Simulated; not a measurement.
# Phonon-limited resistivity of LuAs (Fm-3m), part 2 of 3

Wanted: the electron–phonon coupling λ, α²F(ω) and the phonon-limited resistivity of LuAs (Fm-3m), on meshes from cheap to dear.

DFT PBEsol, scalar-relativistic, plane waves, PAW; PAW set soft_1.

So far. Step 2 (Relaxing cell and atoms): The largest force is now zero by symmetry and the largest stress component 0.011 GPa, small enough for phonons. The relaxed cell has a = 5.609 Å (conventional setting).

## Step 3: Coupling and resistivity: q 2×2×2, k 8×8×8, scattering 12×12×12

Phonons, couplings and the Boltzmann equation in one run.

Input file input.yaml:

```yaml
crystal:
  lattice:
    - [0.0, 2.8046697234, 2.8046697234]
    - [2.8046697234, 0.0, 2.8046697234]
    - [2.8046697234, 2.8046697234, 0.0]
  atoms:
    - { symbol: Lu, position: [0.5, 0.5, 0.5] }
    - { symbol: As, position: [0.0, 0.0, 0.0] }
kpoints:
  mp_grid: { grid: [8, 8, 8] }
hamiltonian:
  xc: pbesol
  pseudopotentials: { kind: paw, paw: { folder: soft_1 }, xc_functional: pbe }
scf:
  occupations: { method: methfessel_paxton, width: 0.2 }
output:
  eigenvalues: true
phonons:
  method: dfpt
  qmesh: [2, 2, 2]
  temperatures: { t_max: 1000, t_step: 50 }
  qpath:
    path:
      - [[0.0, 0.0, 0.0], [0.5, 0.0, 0.5], [0.625, 0.25, 0.625]]
      - [[0.375, 0.375, 0.75], [0.0, 0.0, 0.0], [0.5, 0.5, 0.5], [0.5, 0.25, 0.75], [0.5, 0.0, 0.5]]
    npoints: 6
  electrical_resistivity:
    mesh: [12, 12, 12]
    temperatures: [20.0, 50.0, 80.0, 100.0, 150.0, 200.0, 273.0, 300.0, 400.0, 500.0, 600.0, 800.0]
  superconductivity: { mesh: [12, 12, 12] }
```

Started as:

```sh
dft run input.yaml --threads 16 --pin off --max-ram 92160MiB --backend cuda --events-out ev --progress --plain --runs-dir out --max-vram 78GiB
```

Numbers of over 12 decimals in the logs are rounded to 6 here.

The log of the run:

```text
[...]
Crystal: 2 atoms, lattice volume = 44.124 Å³
Basis set: ecut = 420 eV, 869 PW (Γ), exchange–correlation on 54×54×54 points (8 copies of the dense FFT grid, shifted against one another)
Bands: 24, of which v1, the nominal top of the filled ones, is band 20 counted from 1 (19 counted from 0)
Symmetry: 48 space group operations
k-points: 29 of 512
[...]
SCF iter   1: F=—  HF=-19428.699487 eV  |F-HF|=—  |Δ(HF+E_count)|=         —  Δρ=6.10e-2  dr2=1.75e0  ethr=3.10e-3  ⟨swp⟩=5.2  Hψ=3357  notcnv=0
[...]
SCF iter   2: F=—  HF=-19428.266909 eV  |F-HF|=—  |Δ(HF+E_count)|=   4.33e-1  S|Δr|=    0.00e0  Δρ=3.03e-2  dr2=4.06e-1  ethr=3.10e-3  ⟨swp⟩=3.7  Hψ=1670  notcnv=0
[...]
SCF iter  14: F=-19428.066325 eV  HF=-19428.066325 eV  |F-HF|=0.00e0  |Δ(HF+E_count)|=  3.64e-12  S|Δr|=    0.00e0  Δρ=2.34e-8  dr2=1.20e-13  ethr=1.00e-12  ⟨swp⟩=7.3  Hψ=4115  notcnv=0
SCF 1 converged in 14 iterations: F = -19428.066325 eV  dr2 = 1.20e-13
[...]
SCF iter   1: F=—  HF=-19428.066315 eV  |F-HF|=—  |Δ(HF+E_count)|=         —  Δρ=2.85e-7  dr2=2.32e-11  ethr=1.31e-8  ⟨swp⟩=5.8  Hψ=6777  notcnv=0
eigensolver tolerance schedule: the retry pair's looser diagonalisation over-reported the residual by 225189.63 of it (diagonalisation noise at 18.45 of the residual, at the tolerance the schedule requests for it); recorded, not acted on — ethr = c·dr2/N_el stays at c = 1.0e-1
[...]
SCF iter   2: F=—  HF=-19428.066325 eV  |F-HF|=—  |Δ(HF+E_count)|=   9.83e-6  S|Δr|=    0.00e0  Δρ=2.14e-7  dr2=1.58e-11  ethr=1.00e-12  ⟨swp⟩=4.8  Hψ=2620  notcnv=0
SCF iter   3: F=-19428.066325 eV  HF=-19428.066325 eV  |F-HF|=3.64e-12  |Δ(HF+E_count)|=    0.00e0  S|Δr|=    0.00e0  Δρ=9.89e-8  dr2=3.06e-12  ethr=1.00e-12  ⟨swp⟩=5.3  Hψ=3593  notcnv=0
SCF 2 converged in 3 iterations: F = -19428.066325 eV  dr2 = 3.06e-12
phonons: the bands overlap, so this run is a metal and interpolates without the dipole-dipole term. If the crystal is really an insulator or semiconductor, its LO-TO splitting is missing
[...]
NSCF: frozen V_eff on 29 k-points, pencils in batches of 32, up to order 96
[...]
NSCF: frozen V_eff on 29 k-points
[...]
SCF 3 converged in 14 iterations: F = -19428.066325 eV  dr2 = 1.19e-13
[...]
SCF converged after 14 iterations
[...]
--- Electrical resistivity: potentials and phonons of a 2×2×2 supercell ---
  scattering by harmonic phonons alone, with no dipole-dipole term; scattering by other electrons, impurities, surfaces and spin disorder is left out, and so is spin–orbit coupling
  the resistivity is that of a variational response, whose dependence on the energy is improved iteratively
  at the Fermi level of each mesh (of a tensor a third of its trace):
           mesh   spin    states/(eV spin)  plasma energy (eV)         λ      λ_tr    ħω_log (meV)
       12×12×12                     0.1072              2.6765    0.1056    0.1127          17.865
          6×6×6                     0.1399              2.2339    0.1259    0.1280          19.084
          3×3×3                     0.1821              1.9474    0.1063    0.1150          18.260
  resistivity on the deck's mesh, µΩ·cm:
     T (K)       trace/3  mesh converged            xx            yy            zz    lowest order   relaxation time
     20.00     3.5968e-2              no     3.5968e-2     3.5968e-2     3.5968e-2       5.7613e-2         4.5973e-2
     50.00     6.3882e-1              no     6.3882e-1     6.3882e-1     6.3882e-1       8.8620e-1         6.4208e-1
     80.00      2.3196e0              no      2.3196e0      2.3196e0      2.3196e0        2.7489e0          2.2348e0
    100.00      3.7730e0              no      3.7730e0      3.7730e0      3.7730e0        4.1976e0          3.6049e0
    150.00      7.5095e0              no      7.5095e0      7.5095e0      7.5095e0        7.8422e0          7.1311e0
    200.00      1.1056e1              no      1.1056e1      1.1056e1      1.1056e1        1.1354e1          1.0489e1
    273.00      1.5989e1              no      1.5989e1      1.5989e1      1.5989e1        1.6309e1          1.5168e1
    300.00      1.7772e1              no      1.7772e1      1.7772e1      1.7772e1        1.8112e1          1.6860e1
    400.00      2.4277e1              no      2.4277e1      2.4277e1      2.4277e1        2.4715e1          2.3037e1
    500.00      3.0698e1              no      3.0698e1      3.0698e1      3.0698e1        3.1263e1          2.9134e1
    600.00      3.7066e1              no      3.7066e1      3.7066e1      3.7066e1        3.7783e1          3.5177e1
    800.00      4.9653e1              no      4.9653e1      4.9653e1      4.9653e1        5.0738e1          4.7106e1
  mean free path at 20 K (of a tensor a third of its trace): 17458 nm by what each carries, 14821 by the Fermi surface alone
[...]
the resistivity times a path that all electrons share, by the Fermi surface of the deck's mesh alone (a third of the trace): 5.331e-15 Ω·m²
  not converged in the mesh (λ; λ_tr; the resistivity at 20 K by 10.84 %; the resistivity at 50 K by 46.38 %; the resistivity at 80 K by 56.57 %; the resistivity at 100 K by 58.76 %; the resistivity at 150 K by 60.96 %; the resistivity at 200 K by 61.52 %; the resistivity at 273 K by 61.25 %; the resistivity at 300 K by 60.98 %; the resistivity at 400 K by 59.58 %; the resistivity at 500 K by 57.82 %; the resistivity [...]
  vibrations of 8 cells: unjudged by the run; compare a larger repeat
  the changes of the potential over all sites missed a rigid shift's by 0.00 % (the site terms' by 0.01 %)
  at the force constants' own smearing the fine mesh and the k-points of their solves give squared frequencies that differ by 2.3 % of the larger at the most, at (0, -0.5, -0.5)
--- Superconductivity: potentials and phonons of a 2×2×2 supercell ---
           mesh         λ    ħω_log (meV)  μ* declared at (meV)
       12×12×12    0.1056          17.865               20.249
          6×6×6    0.1259          19.084               20.776
          3×3×3    0.1063          18.260               19.407
  λ by the species' shares of the modes' patterns: Lu 0.0356, As 0.0700
  with the Fermi level up to 25.6 meV (the hardest mode) off, states and modes as they are: density of states 0.1069 to 0.1085 /eV of one spin and cell, λ 0.1044 to 0.1076
  transition temperature on the deck's mesh (K), isotropic and anisotropic, restricted to the Fermi surface (FSR) and over the full bandwidth (FBW), and the last with the density of states resolved in a narrower window:
        μ*   McMillan   Allen–Dynes      iso. FSR      iso. FBW    aniso. FSR    aniso. FBW  narrow window
      0.08      0.000         0.000    none_found    none_found    none_found    none_found     none_found
      0.10          -             -    none_found    none_found    none_found    none_found     none_found
      0.12          -             -    none_found    none_found    none_found    none_found     none_found
      0.13          -             -    none_found    none_found    none_found    none_found     none_found
      0.14          -             -    none_found    none_found    none_found    none_found     none_found
      0.16          -             -    none_found    none_found    none_found    none_found     none_found
      0.20          -             -    none_found    none_found    none_found    none_found     none_found
  none_found: no transition down to 0.1 K
  isotope coefficients −∂ln Tc/∂ln M under μ* = 0.13, the force constants as they are, of the isotropic transitions restricted to the Fermi surface and over the full bandwidth: Lu - and -, As - and -
  not converged in the mesh (λ): between neighbouring meshes, the two finest first, λ moves by 19.20 % and 15.59 % and the anisotropic transition temperature over the full bandwidth at μ* = 0.13 by nothing (neither mesh has one) and nothing (neither mesh has one); converged means that the two finest part by at most 2.00 % and 5.00 %
  vibrations of 8 cells: unjudged by the run; compare a larger repeat
[...]
```

The job ended after 10 s (1 × NVIDIA GB200 with 16 threads of Arm Neoverse V2, shared host; peak memory 2 GiB).

The column dr2 measures how far the density is from self-consistency, as an energy; F and HF (Harris–Foulkes) agree once it is small.

This step gave:

- zero-point energy: 0.05096 eV/cell
- share of imaginary modes in the plain interpolation between solved wavevectors: 0
- highest frequency, solved or plainly interpolated: 200.5 cm⁻¹
- Debye temperature (second moment): 269 K
- resistivity at 300 K: 17.77 μΩ cm
- coupling constant λ: 0.1056
- density of states at the Fermi level: 0.1072 states/eV a spin and cell
- log mean phonon energy ħω_log: 17.86 meV
- transport coupling constant λ_tr: 0.1127, 0.1127, 0.1127 (xx, yy, zz)
- Drude plasma energy: 2.676, 2.676, 2.676 eV (xx, yy, zz)
- resistivity times mean free path: 53.31, 53.31, 53.31 × 10⁻¹⁶ Ω m² (xx, yy, zz)
- second-moment phonon energy ħω₂: 20.25 meV
- coupling λ by branch: 0.00632, 0.00652, 0.012, 0.0406, 0.0219, 0.0182 (branches by rank of frequency)

Resistivity, by row:

| T (K) | ρ_xx (μΩ cm) | ρ_yy | ρ_zz | ρ by Ziman's lowest order, mean | ρ by relaxation times, mean | within 2 % of the coarser mesh |
| --- | --- | --- | --- | --- | --- | --- |
| 20 | 0.03597 | 0.03597 | 0.03597 | 0.05761 | 0.04597 | no |
| 50 | 0.6388 | 0.6388 | 0.6388 | 0.8862 | 0.6421 | no |
| 80 | 2.32 | 2.32 | 2.32 | 2.749 | 2.235 | no |
| 100 | 3.773 | 3.773 | 3.773 | 4.198 | 3.605 | no |
| 150 | 7.51 | 7.51 | 7.51 | 7.842 | 7.131 | no |
| 200 | 11.06 | 11.06 | 11.06 | 11.35 | 10.49 | no |
| 273 | 15.99 | 15.99 | 15.99 | 16.31 | 15.17 | no |
| 300 | 17.77 | 17.77 | 17.77 | 18.11 | 16.86 | no |
| 400 | 24.28 | 24.28 | 24.28 | 24.71 | 23.04 | no |
| 500 | 30.7 | 30.7 | 30.7 | 31.26 | 29.13 | no |
| 600 | 37.07 | 37.07 | 37.07 | 37.78 | 35.18 | no |
| 800 | 49.65 | 49.65 | 49.65 | 50.74 | 47.11 | no |

By its own test the run is not converged in the mesh. λ = 0.106 and 17.8 μΩ cm at 300 K. The run's own test puts 61 % between its two finest meshes on the component of the resistivity at 300 K that moves most, so it is not converged. By the run's own test λ moves by 19 % between its two finest scattering meshes.

## Step 4: Resistivity: q 3×3×3, k 9×9×9, scattering 12×12×12

The next rung changes the q mesh, which sets the reach of the force constants and couplings; the k mesh of the density and its response.

input.yaml: that of step 3 with these lines changed.

```diff
@@ -9,3 +9,3 @@
 kpoints:
-  mp_grid: { grid: [8, 8, 8] }
+  mp_grid: { grid: [9, 9, 9] }
 hamiltonian:
@@ -19,3 +19,3 @@
   method: dfpt
-  qmesh: [2, 2, 2]
+  qmesh: [3, 3, 3]
   temperatures: { t_max: 1000, t_step: 50 }
```

The log of the run:

```text
[...]
Crystal: 2 atoms, lattice volume = 44.124 Å³
Basis set: ecut = 420 eV, 869 PW (Γ), exchange–correlation on 54×54×54 points (8 copies of the dense FFT grid, shifted against one another)
Bands: 24, of which v1, the nominal top of the filled ones, is band 20 counted from 1 (19 counted from 0)
Symmetry: 48 space group operations
k-points: 35 of 729
[...]
0.13          -             -    none_found    none_found    none_found    none_found     none_found
      0.14          -             -    none_found    none_found    none_found    none_found     none_found
      0.16          -             -    none_found    none_found    none_found    none_found     none_found
      0.20          -             -    none_found    none_found    none_found    none_found     none_found
  none_found: no transition down to 0.1 K
[...]
vibrations of 27 cells: unjudged by the run; compare a larger repeat
[...]
[key lines of the parts left out:]
SCF converged after 13 iterations
```

Run time: 13 s. Hardware: 1 × NVIDIA GB200 with 16 threads; peak memory 2.8 GiB.

This step gave:

```
zero-point energy                                 : 0.05139 eV/cell
highest frequency, solved or plainly interpolated : 209.8 cm⁻¹
Debye temperature (second moment)                 : 273 K
resistivity at 300 K                              : 17.7 μΩ cm
coupling constant λ                               : 0.1048
density of states at the Fermi level              : 0.1071 states/eV a spin and cell
log mean phonon energy ħω_log                     : 18.35 meV
transport coupling constant λ_tr                  : 0.1123, 0.1123, 0.1123 (xx, yy, zz)
Drude plasma energy                               : 2.674, 2.674, 2.674 eV (xx, yy, zz)
resistivity times mean free path                  : 53.39, 53.39, 53.39 × 10⁻¹⁶ Ω m² (xx, yy, zz)
second-moment phonon energy ħω₂                   : 20.58 meV
coupling λ by branch                              : 0.00568, 0.00618, 0.0114, 0.0387, 0.0227, 0.0202 (branches by rank of frequency)
```

The Eliashberg function α²F has structure finer than the step of the table below, so its rows give means over 1 meV, whole bins alone (the curve runs from 0.1 to 25.6 meV). Peaks (meV: height): α²F 22.2: 0.857; α²F tr 22.2: 0.837.

Table of Eliashberg function α²F by phonon energy; means over each step:

| phonon energy (meV) | α²F | α²F tr |
| --- | --- | --- |
| 1 | 0 | 0 |
| 2 | 1.3e-4 | 4.9e-5 |
| 3 | 8.5e-4 | 3.9e-4 |
| 4 | 0.00169 | 0.00107 |
| 5 | 0.00299 | 0.00257 |
| 6 | 0.00412 | 0.00403 |
| 7 | 0.00539 | 0.00611 |
| 8 | 0.00729 | 0.00962 |
| 9 | 0.0138 | 0.0193 |
| 10 | 0.0202 | 0.0253 |
| 11 | 0.0163 | 0.0205 |
| 12 | 0.00938 | 0.0116 |
| 13 | 0.00885 | 0.00959 |
| 14 | 0.0124 | 0.0125 |
| 15 | 0.00623 | 0.00661 |
| 16 | 0.00132 | 0.00169 |
| 17 | 2.2e-5 | 2.7e-5 |
| 18 | 0 | 0 |
| 19 | 0 | 0 |
| 20 | 0 | 0 |
| 21 | 0.00327 | 0.00258 |
| 22 | 0.459 | 0.437 |
| 23 | 0.267 | 0.289 |
| 24 | 0.141 | 0.163 |
| 25 | 0.0566 | 0.0864 |

By its own test the run is not converged in the mesh. λ = 0.105 and 17.7 μΩ cm at 300 K, against 0.106 and 17.8 in the run with q 2×2×2, k 8×8×8, scattering 12×12×12 (-0.8 % and -0.4 %). By the run's own test λ moves by 20 % between its two finest scattering meshes.

## Step 5: Electron–phonon run: q 4×4×4, k 12×12×12, scattering 16×16×16

The next rung changes the q mesh, which sets the reach of the force constants and couplings; the k mesh of the density and its response; the scattering mesh, which samples the Fermi surface.

input.yaml, the sections that differ from step 4:

```yaml
kpoints:
  mp_grid: { grid: [12, 12, 12] }
phonons:
  method: dfpt
  qmesh: [4, 4, 4]
  temperatures: { t_max: 1000, t_step: 50 }
  qpath:
    path:
      - [[0.0, 0.0, 0.0], [0.5, 0.0, 0.5], [0.625, 0.25, 0.625]]
      - [[0.375, 0.375, 0.75], [0.0, 0.0, 0.0], [0.5, 0.5, 0.5], [0.5, 0.25, 0.75], [0.5, 0.0, 0.5]]
    npoints: 6
  electrical_resistivity:
    mesh: [16, 16, 16]
    temperatures: [20.0, 50.0, 80.0, 100.0, 150.0, 200.0, 273.0, 300.0, 400.0, 500.0, 600.0, 800.0]
  superconductivity: { mesh: [16, 16, 16] }
# crystal, hamiltonian, scf, output: as in step 4
```

The log of the run:

```text
[...]
Crystal: 2 atoms, lattice volume = 44.124 Å³
Basis set: ecut = 420 eV, 869 PW (Γ), exchange–correlation on 54×54×54 points (8 copies of the dense FFT grid, shifted against one another)
Bands: 24, of which v1, the nominal top of the filled ones, is band 20 counted from 1 (19 counted from 0)
Symmetry: 48 space group operations
k-points: 72 of 1728
[...]
0.13          -             -    none_found    none_found    none_found    none_found     none_found
      0.14          -             -    none_found    none_found    none_found    none_found     none_found
      0.16          -             -    none_found    none_found    none_found    none_found     none_found
      0.20          -             -    none_found    none_found    none_found    none_found     none_found
  none_found: no transition down to 0.1 K
[...]
vibrations of 64 cells: unjudged by the run; compare a larger repeat
[...]
[key lines of the parts left out:]
SCF converged after 11 iterations
```

The job ended after 27 s (1 × NVIDIA GB200 with 16 threads; peak memory 5.6 GiB).

Numbers from this step:

```yaml
zero_point_energy: 0.05161 eV/cell
highest_frequency_solved_or_plainly_interpolated: 209.4 cm⁻¹
debye_temperature_second_moment: 274 K
resistivity_at_300_k: 17.34 μΩ cm
coupling_constant_lambda: 0.1182
density_of_states_at_the_fermi_level: 0.1182 states/eV a spin and cell
log_mean_phonon_energy_omega_log: 18.11 meV
transport_coupling_constant_lambda_tr: 0.1275, 0.1275, 0.1275 (xx, yy, zz)
drude_plasma_energy: 2.879, 2.879, 2.879 eV (xx, yy, zz)
resistivity_times_mean_free_path: 46.81, 46.81, 46.81 × 10⁻¹⁶ Ω m² (xx, yy, zz)
second_moment_phonon_energy_omega: 20.56 meV
coupling_lambda_by_branch: 0.00711, 0.00678, 0.0115, 0.0443, 0.024, 0.0245 (branches by rank of frequency)
```

Some points of the scattering mesh along the symmetry lines, up to three branches each (those of largest λ), at most 39 rows; the frequencies are those of the scattering step, which can differ from the solved and plainly interpolated ones; single rows converge slowly. Mode couplings:

| q1 | q2 | q3 | branch | ħω (meV) | λ_q | half width (meV) |
| --- | --- | --- | --- | --- | --- | --- |
| 0.25 | 0 | 0.25 | 3 | 13.69 | 0.0497 | 0.00346 |
| 0.25 | 0 | 0.25 | 4 | 22.46 | 0.111 | 0.0207 |
| 0.25 | 0 | 0.25 | 5 | 22.46 | 0.111 | 0.0207 |
| 0.4375 | 0 | 0.4375 | 1 | 8.83 | 0.0446 | 0.00129 |
| 0.4375 | 0 | 0.4375 | 4 | 21.67 | 0.451 | 0.0787 |
| 0.4375 | 0 | 0.4375 | 5 | 21.67 | 0.451 | 0.0787 |
| 0.375 | 0.375 | 0.75 | 3 | 13.15 | 0.0196 | 0.00126 |
| 0.375 | 0.375 | 0.75 | 4 | 21.55 | 0.0545 | 0.0094 |
| 0.375 | 0.375 | 0.75 | 5 | 24.13 | 0.0273 | 0.00589 |
| 0.125 | 0.125 | 0.25 | 3 | 10.07 | 0.0504 | 0.0019 |
| 0.125 | 0.125 | 0.25 | 4 | 21.81 | 0.0408 | 0.0072 |
| 0.125 | 0.125 | 0.25 | 6 | 24.71 | 0.165 | 0.0375 |
| 0.0625 | 0.0625 | 0.0625 | 3 | 3 | 0.361 | 0.0012 |
| 0.0625 | 0.0625 | 0.0625 | 4 | 21.81 | 0.107 | 0.0188 |
| 0.0625 | 0.0625 | 0.0625 | 6 | 22.13 | 0.453 | 0.0823 |
| 0.3125 | 0.3125 | 0.3125 | 1 | 9.84 | 1.72e-6 | 6.17e-8 |
| 0.3125 | 0.3125 | 0.3125 | 3 | 14.43 | 8.41e-6 | 6.50e-7 |
| 0.3125 | 0.3125 | 0.3125 | 6 | 25.46 | 2.44e-5 | 5.87e-6 |
| 0.5 | 0.4375 | 0.5625 | 1 | 12.05 | 2.71e-10 | 1.46e-11 |
| 0.5 | 0.4375 | 0.5625 | 3 | 17.62 | 5.98e-10 | 6.89e-11 |
| 0.5 | 0.4375 | 0.5625 | 5 | 21.62 | 1.54e-10 | 2.67e-11 |
| 0.5 | 0.25 | 0.75 | 1 | 10.21 | 0.0163 | 6.29e-4 |
| 0.5 | 0.25 | 0.75 | 2 | 10.21 | 0.0163 | 6.29e-4 |
| 0.5 | 0.25 | 0.75 | 5 | 23.98 | 0.00619 | 0.00132 |
| 0.5 | 0 | 0.5 | 3 | 10.91 | 0.0541 | 0.00239 |
| 0.5 | 0 | 0.5 | 4 | 21.5 | 0.489 | 0.0839 |
| 0.5 | 0 | 0.5 | 5 | 21.5 | 0.489 | 0.0839 |

By its own test the run is not converged in the mesh. λ = 0.118 and 17.3 μΩ cm at 300 K, against 0.105 and 17.7 in the run with q 3×3×3, k 9×9×9, scattering 12×12×12 (+12.8 % and -2.0 %). The run's own test puts 23 % between its two finest meshes on the component of the resistivity at 300 K that moves most, more than that change.

[end of part 2 of 3]

[Logs are printed without paths, hosts, clocks, repeated set-up lines and the standing remarks that a program may print on its own settings, such as how far it seeks lower states.]

[Hosts, paths, dates, database ids (printed as entryN), source tags and the programs' standing remarks are cut or masked in the printed files.]
